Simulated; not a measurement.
# Calculated records

```
Cu(100) + 2 layers Ni(100) / 5.0 Å vacuum / Cu(100) under bias
1.0
     2.55616    0.00000    0.00000
     0.00000    2.55616    0.00000
     0.00000    0.00000   69.40989
Cu Ni
28 2
Direct
  0.00000 0.00000 0.10085
  0.50000 0.50000 0.12689
  0.00000 0.00000 0.15293
  0.50000 0.50000 0.17897
  0.00000 0.00000 0.20501
  0.50000 0.50000 0.23105
  0.00000 0.00000 0.25709
  0.50000 0.50000 0.28313
  0.00000 0.00000 0.30918
  0.50000 0.50000 0.33522
  0.00000 0.00000 0.36126
  0.50000 0.50000 0.38730
  0.00000 0.00000 0.41334
  0.50000 0.50000 0.43938
  0.50000 0.50000 0.56062
  0.00000 0.00000 0.58666
  0.50000 0.50000 0.61270
  0.00000 0.00000 0.63874
  0.50000 0.50000 0.66478
  0.00000 0.00000 0.69082
  0.50000 0.50000 0.71687
  0.00000 0.00000 0.74291
  0.50000 0.50000 0.76895
  0.00000 0.00000 0.79499
  0.50000 0.50000 0.82103
  0.00000 0.00000 0.84707
  0.50000 0.50000 0.87311
  0.00000 0.00000 0.89915
  0.00000 0.00000 0.46446
  0.50000 0.50000 0.48859
# method: plane-wave DFT, PBE, PAW files, collinear spin; density and current solved under bias between two reservoirs (Landauer), atoms on ideal sites (and 1 further level or step)
# program: unnamed code
# settings of one run: cutoff 420 eV, 8×8×1 k-mesh, Fermi-Dirac occupations, smearing width 0.1 eV, lead face Cu(100), overlayer Ni(100), overlayer layers 2, gap 5 A, plane to plane, starting moments on Ni, summing to 2 μB
# cost: 2 runs, 31 min in all on 4 threads of Intel Xeon 6975P-C (Granite Rapids), shared host (the runs of this entry)
# notes: The run is spin-polarised, with a total moment of 1.23 μB a cell (absolute 1.46). The program’s warnings: xc potential rough in thin density. On every other k-point the current differs by up to 8.3 % (at 0.5 V), a sign, though no proof, that the mesh serves. One magnetic start was tried, and the two spins conduct in parallel without mixing.
# conductance at 0 V: 3.7e13 S/m²
# current density at -1 V: -4.31e13 A/m²
# current density at -0.5 V: -2.14e13 A/m²
# current density at 0.5 V: 3.01e13 A/m²
# current density at 1 V: 6.14e13 A/m²
# voltage drop at 1 V: 0.974 V
```

[Logs are printed without paths, hosts, clocks, repeated set-up lines and the standing remarks that a program may print on its own settings, such as how far it seeks lower states.]

[Hosts, paths, dates, database ids (printed as entryN), source tags and the programs' standing remarks are cut or masked in the printed files.]
